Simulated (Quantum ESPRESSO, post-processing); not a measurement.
# BP(110), H on both faces: a series in the number of layers, part 5 of 11

Aim: how the results for BP(110), H on both faces change with the number of layers.

Quantum ESPRESSO 7.5; plane-wave DFT, PBE, GBRV ultrasoft pseudopotentials.

So far. Step 2 (Relaxing cell and ions of the reference):  The last row is no step: it is a fresh SCF in the final cell with a new plane-wave basis, +0 meV from the row before. Step 4 (Relaxation with pw.x, 3 layers): The relaxation lowers the energy by 9 meV an atom.

### 7. Self-consistent run, 3 layers: field 0.1 V/Å

The same atoms in a field; the change of the dipole measures the screening.

m0.f1.in

```
&control
  prefix = 'm0.f1'
  outdir = './out'
  pseudo_dir = './pseudo'
  calculation = 'scf'
  tprnfor = .true.
  tefield = .true.
  dipfield = .true.
/
&system
  ibrav = 0
  nat = 10
  ntyp = 3
  ecutwfc = 40
  ecutrho = 200
  occupations = 'smearing'
  smearing = 'fd'
  degauss = 0.002
  edir = 3
  emaxpos = 0.97
  eopreg = 0.04
  eamp = 0.00194469
  nbnd = 18
/
&electrons
  conv_thr = 1e-09
  mixing_beta = 0.4
  electron_maxstep = 120
  mixing_mode = 'plain'
  startingpot = 'file'
/
ATOMIC_SPECIES
  H   1.0080  h_pbe_v1.4.uspp.F.UPF
  B   10.8100  b_pbe_v1.4.uspp.F.UPF
  P   30.9738  p_pbe_v1.5.uspp.F.UPF
CELL_PARAMETERS angstrom
  4.54541306200000 0.00000000000000 0.00000000000000
  0.00000000000000 3.21512276000000 0.00000000000000
  0.00000000000000 0.00000000000000 21.53769084318572
ATOMIC_POSITIONS crystal
  H   0.425649178200 0.500000000000 0.374279953700
  H   0.854151379900 0.000000000000 0.378549645100
  B   0.002024960100 0.000000000000 0.425274286100
  P   0.243096123200 0.500000000000 0.427887210700
  B   0.505225108000 0.500000000000 0.500000000000
  P   0.753301086600 0.000000000000 0.500000000000
  B   0.002024960100 0.000000000000 0.574725713900
  P   0.243096123200 0.500000000000 0.572112789300
  H   0.854151379900 0.000000000000 0.621450354900
  H   0.425649178200 0.500000000000 0.625720046300
K_POINTS automatic
  4 6 1 0 0 0
```

On the command line:

```sh
cp -r out/m0.f0.save out/m0.f1.save
OMP_NUM_THREADS=1 mpirun -n 4 pw.x -nk 2 -in m0.f1.in > m0.f1.out
```

The program printed:

```text
[banner, memory and clock lines left out]
Program PWSCF v.7.5 starts
[citation notice left out]

[...]
bravais-lattice index     =            0
     lattice parameter (alat)  =       8.5896  a.u.
     unit-cell volume          =    2124.0594 (a.u.)^3
     number of atoms/cell      =           10
     number of atomic types    =            3
     number of electrons       =        28.00
     number of Kohn-Sham states=           18
     kinetic-energy cutoff     =      40.0000  Ry
     charge density cutoff     =     200.0000  Ry
     scf convergence threshold =      1.0E-09
     mixing beta               =       0.4000
     number of iterations used =            8  plain     mixing
     Exchange-correlation=  SLA  PW   PBX  PBC
                           (   1   4   3   4   0   0   0)

[...]
PseudoPot. # 1 for H  read from file:
     ./pseudo/h_pbe_v1.4.uspp.F.UPF
     Pseudo is Ultrasoft, Zval =  1.0
     Generated by new atomic code, or converted to UPF format
     Using radial grid of  615 points,  2 beta functions with:
                l(1) =   0
                l(2) =   0
     Q(r) pseudized with  8 coefficients,  rinner =    0.700

     PseudoPot. # 2 for B  read from file:
     ./pseudo/b_pbe_v1.4.uspp.F.UPF
     Pseudo is Ultrasoft + core correction, Zval =  3.0
     Generated by new atomic code, or converted to UPF format
     Using radial grid of  781 points,  4 beta functions with:
                l(1) =   0
                l(2) =   0
                l(3) =   1
                l(4) =   1
     Q(r) pseudized with  8 coefficients,  rinner =    1.100   1.100   1.100

     PseudoPot. # 3 for P  read from file:
     ./pseudo/p_pbe_v1.5.uspp.F.UPF
     Pseudo is Ultrasoft + core correction, Zval =  5.0
     Generated by new atomic code, or converted to UPF format
     Using radial grid of  903 points,  6 beta functions with:
                l(1) =   0
                l(2) =   0
                l(3) =   1
                l(4) =   1
                l(5) =   2
                l(6) =   2
     Q(r) pseudized with  8 coefficients,  rinner =    1.300   1.300   1.300
                                                       1.300   1.300

     atomic species   valence    mass     pseudopotential
     H                 1.00     1.00800     H ( 1.00)
     B                 3.00    10.81000     B ( 1.00)
     P                 5.00    30.97380     P ( 1.00)

     No symmetry found

[...]
number of k points=    14  Fermi-Dirac smearing, width (Ry)=  0.0020
[...]
Dense  grid:   101499 G-vectors     FFT dimensions: (  40,  27, 192)

     Smooth grid:    72613 G-vectors     FFT dimensions: (  36,  25, 180)

     The initial density is read from file :
     ./out/m0.f1.save/charge-density

     negative rho (up, down):  4.242E-04 0.000E+00

     Adding external electric field

     Computed dipole along edir(3) :
        Dipole                0.0000 Ry au,          0.0000 Debye
        Dipole field          0.0000 Ry au,

        E field amplitude [Ha a.u.]:  1.9447E-03
        Potential amp.        0.1520 Ry
        Total length         39.0723 bohr

     Starting wfcs are   28 randomized atomic wfcs

     per-process dynamical memory:    47.2 Mb

     Self-consistent Calculation

     iteration #  1     ecut=    40.00 Ry     beta= 0.40
     Davidson diagonalization with overlap
     c_bands:  1 eigenvalues not converged
     c_bands:  1 eigenvalues not converged
     c_bands:  1 eigenvalues not converged
     c_bands:  1 eigenvalues not converged
     c_bands:  2 eigenvalues not converged
     c_bands:  1 eigenvalues not converged
     ethr =  1.00E-05,  avg # of iterations = 19.4

     negative rho (up, down):  4.244E-04 0.000E+00

     Adding external electric field

     Computed dipole along edir(3) :
        Dipole                0.1854 Ry au,          0.4713 Debye
        Dipole field          0.0011 Ry au,

        E field amplitude [Ha a.u.]:  1.9447E-03
        Potential amp.        0.0662 Ry
        Total length         39.0723 bohr

     total energy              =     -70.58848483 Ry
     estimated scf accuracy    <       0.00471196 Ry

     iteration #  2     ecut=    40.00 Ry     beta= 0.40
[...]
negative rho (up, down):  4.246E-04 0.000E+00

[...]
Dipole                0.0825 Ry au,          0.2098 Debye
[...]
E field amplitude [Ha a.u.]:  1.9447E-03
[...]
total energy              =     -70.58946294 Ry
     estimated scf accuracy    <       0.00993652 Ry

     iteration #  3     ecut=    40.00 Ry     beta= 0.40
[...]
negative rho (up, down):  4.247E-04 0.000E+00

[...]
Dipole                0.0787 Ry au,          0.2001 Debye
[...]
E field amplitude [Ha a.u.]:  1.9447E-03
[...]
total energy              =     -70.59070142 Ry
     estimated scf accuracy    <       0.00003283 Ry

     iteration #  4     ecut=    40.00 Ry     beta= 0.40
[...]
c_bands:  1 eigenvalues not converged
     c_bands:  1 eigenvalues not converged
[...]
negative rho (up, down):  4.244E-04 0.000E+00

[...]
Dipole                0.0834 Ry au,          0.2119 Debye
[...]
E field amplitude [Ha a.u.]:  1.9447E-03
[...]
total energy              =     -70.59079455 Ry
     estimated scf accuracy    <       0.00002065 Ry

     iteration #  5     ecut=    40.00 Ry     beta= 0.40
[...]
negative rho (up, down):  4.244E-04 0.000E+00

[...]
Dipole                0.0843 Ry au,          0.2142 Debye
[...]
E field amplitude [Ha a.u.]:  1.9447E-03
[...]
total energy              =     -70.59079736 Ry
     estimated scf accuracy    <       0.00000022 Ry

     iteration #  6     ecut=    40.00 Ry     beta= 0.40
[...]
negative rho (up, down):  4.242E-04 0.000E+00

[...]
Dipole                0.0839 Ry au,          0.2132 Debye
[...]
E field amplitude [Ha a.u.]:  1.9447E-03
[...]
total energy              =     -70.59079788 Ry
     estimated scf accuracy    <       0.00000025 Ry

     iteration #  7     ecut=    40.00 Ry     beta= 0.40
[...]
negative rho (up, down):  4.242E-04 0.000E+00

[...]
Dipole                0.0839 Ry au,          0.2133 Debye
[...]
E field amplitude [Ha a.u.]:  1.9447E-03
[...]
total energy              =     -70.59079792 Ry
     estimated scf accuracy    <       0.00000001 Ry

     iteration #  8     ecut=    40.00 Ry     beta= 0.40
[...]
negative rho (up, down):  4.241E-04 0.000E+00

[...]
Dipole                0.0840 Ry au,          0.2136 Debye
[...]
E field amplitude [Ha a.u.]:  1.9447E-03
[...]
total energy              =     -70.59079792 Ry
     estimated scf accuracy    <       0.00000003 Ry

     iteration #  9     ecut=    40.00 Ry     beta= 0.40
[...]
negative rho (up, down):  4.241E-04 0.000E+00

[...]
Dipole                0.0841 Ry au,          0.2138 Debye
[...]
E field amplitude [Ha a.u.]:  1.9447E-03
[...]
total energy              =     -70.59079792 Ry
     estimated scf accuracy    <          3.3E-09 Ry

     iteration # 10     ecut=    40.00 Ry     beta= 0.40
[...]
negative rho (up, down):  4.240E-04 0.000E+00

[...]
Dipole                0.0840 Ry au,          0.2134 Debye
[...]
E field amplitude [Ha a.u.]:  1.9447E-03
[...]
End of self-consistent calculation

          k = 0.0000 0.0000 0.0000 (  9057 PWs)   bands (ev):

   -15.7838 -13.9291 -11.9558  -9.2866  -7.9474  -7.8492  -6.4319  -5.5288
    -5.4778  -4.5266  -2.9614  -2.7332  -2.5718  -1.4847   0.9889   1.5709
     2.2188   2.6836

          k = 0.0000 0.2356 0.0000 (  9094 PWs)   bands (ev):

   -15.4599 -13.6345 -11.7696  -9.2086  -7.9784  -7.6256  -6.2019  -5.8914
    -5.5247  -5.3639  -4.2705  -3.0838  -2.9702  -2.6783   1.4749   2.2236
     2.5349   2.9068

[...]
the Fermi energy is    -0.8869 ev

!    total energy              =     -70.59079792 Ry
     estimated scf accuracy    <          5.6E-10 Ry
     smearing contrib. (-TS)   =      -0.00000000 Ry
     internal energy E=F+TS    =     -70.59079792 Ry

     The total energy is F=E-TS. E is the sum of the following terms:
     one-electron contribution =    -683.76508028 Ry
     hartree contribution      =     347.54218585 Ry
     xc contribution           =     -29.72973568 Ry
     ewald contribution        =     295.36211709 Ry
     electric field correction =      -0.00028489 Ry

     convergence has been achieved in  10 iterations

     negative rho (up, down):  4.240E-04 0.000E+00

     Forces acting on atoms (cartesian axes, Ry/au):

     atom    1 type  1   force =     0.00038648   -0.00000001   -0.00049685
     atom    2 type  1   force =    -0.00019772    0.00000000   -0.00074484
     atom    3 type  2   force =    -0.00020794    0.00000002    0.00004507
     atom    4 type  3   force =    -0.00014741   -0.00000002    0.00088945
     atom    5 type  2   force =     0.00056936    0.00000001   -0.00032286
     atom    6 type  3   force =    -0.00023507    0.00000003    0.00028778
     atom    7 type  2   force =    -0.00039976   -0.00000005   -0.00034123
     atom    8 type  3   force =    -0.00011678    0.00000004    0.00049437
     atom    9 type  1   force =     0.00018124   -0.00000001    0.00007285
     atom   10 type  1   force =     0.00016759   -0.00000000    0.00011626

     Total force =     0.001740     Total SCF correction =     0.000069

[...]
```

Run time: 17 s. Hardware: 4 MPI ranks of Arm Neoverse V2, shared host; peak memory 0.4 GiB; 67 s of CPU time.

This step gave:

* free energy: -960.4367 eV
* Fermi energy: -0.8869 eV
* dipole along the normal: 0.04443 e·Å
* valence top, on the run's zero: -1.485 eV
* conduction bottom, on the run's zero: 0.9889 eV
* gap by band count: 2.474 eV

### 8. Potential by pp.x, 3 layers

m0.f1.pot.in

```
&inputpp
  prefix = 'm0.f1'
  outdir = './out'
  filplot = 'm0.f1.pot.dat'
  plot_num = 11
/
```

On the command line:

```sh
OMP_NUM_THREADS=1 mpirun -n 4 pp.x -in m0.f1.pot.in > m0.f1.pot.out
```

The program printed:

```text
[banner, memory and clock lines left out]
Program POST-PROC v.7.5 starts
[citation notice left out]

[...]
./out/m0.f1.save/

[...]
negative rho (up, down):  4.240E-04 0.000E+00

     Adding external electric field

     Computed dipole along edir(3) :
        Dipole                0.0840 Ry au,          0.2134 Debye
        Dipole field          0.0005 Ry au,

        E field amplitude [Ha a.u.]:  1.9447E-03
        Potential amp.        0.1131 Ry
        Total length         39.0723 bohr

     Calling punch_plot, plot_num =  11

     Adding external electric field

     Computed dipole along edir(3) :
        Dipole                0.0840 Ry au,          0.2134 Debye
        Dipole field          0.0005 Ry au,

        E field amplitude [Ha a.u.]:  1.9447E-03
        Potential amp.        0.1131 Ry
        Total length         39.0723 bohr

     Writing data to file  m0.f1.pot.dat
     Message from routine chdens:
     namelist plot not found or invalid, exiting
```

The job ended after 0.9 s (4 MPI ranks; peak memory 0.11 GiB; 3.2 s of CPU time).

This step gave:

| Item | Value |
| --- | --- |
| slope of the potential above | 0.10000 eV/Å |
| upper vacuum line continued to the top atoms, over the valence top | 4.696 eV |
| slope of the potential below | 0.10000 eV/Å |
| lower vacuum line continued to the bottom atoms, over the valence top | 4.705 eV |

Electrostatic potential energy of an electron, with the sawtooth; zero at the highest filled level of the SCF mesh. Table of potential energy, planar mean by z:

```csv
z (Å),"potential energy, planar mean (eV)"
0,4.30
1,4.00
2,4.10
3,4.20
4,4.30
5,4.40
6,4.49
7,4.44
8,1.28
9,-10.2
10,-2.56
11,-10.3
12,-8.05
13,-1.36
14,3.87
15,4.82
16,4.95
17,5.05
18,5.15
19,5.25
20,5.35
21,5.25
```

The slope in the vacuum is 0.100 eV/Å for an applied 0.10 V/Å, as it should be.

### 9. Response between 0 and 0.1 V/A, ions held, 3 layers

The polarisability follows from the two dipoles.

Read from the output:

* change of slope in the vacuum: 0.10000 eV/Å
* polarisability a cell: 6.398 Å³
* sheet polarisability 4πα/A: 5.501 Å

Table of change of the potential energy, second field less first by z:

```csv
z (Å),"change of the potential energy, second field less first (eV)"
0.0,-0.400
0.5,-0.751
1.0,-0.701
1.5,-0.651
2.0,-0.601
2.5,-0.551
3.0,-0.501
3.5,-0.451
4.0,-0.401
4.5,-0.351
5.0,-0.301
5.5,-0.251
6.0,-0.202
6.5,-0.153
7.0,-0.106
7.5,-0.0664
8.0,-0.0404
8.5,-0.0296
9.0,-0.0218
9.5,-0.0140
10.0,-0.00945
10.5,-0.00421
11.0,0.00368
11.5,0.00918
12.0,0.0136
12.5,0.0214
13.0,0.0294
13.5,0.0397
14.0,0.0646
14.5,0.104
15.0,0.150
15.5,0.199
16.0,0.249
16.5,0.299
17.0,0.349
17.5,0.399
18.0,0.449
18.5,0.499
19.0,0.549
19.5,0.599
20.0,0.649
20.5,0.699
21.0,0.547
```

(Part 5 of 11 ends here.)

[Logs are printed without paths, hosts, clocks, repeated set-up lines and the standing remarks that a program may print on its own settings, such as how far it seeks lower states.]

[Hosts, paths, dates, database ids (printed as entryN), source tags and the programs' standing remarks are cut or masked in the printed files.]

[Maps of the electrostatic potential energy from the unnamed code leave out the sawtooth potential of an applied field or a dipole correction, so their vacuum need not be flat; planar profiles and work functions include it.]
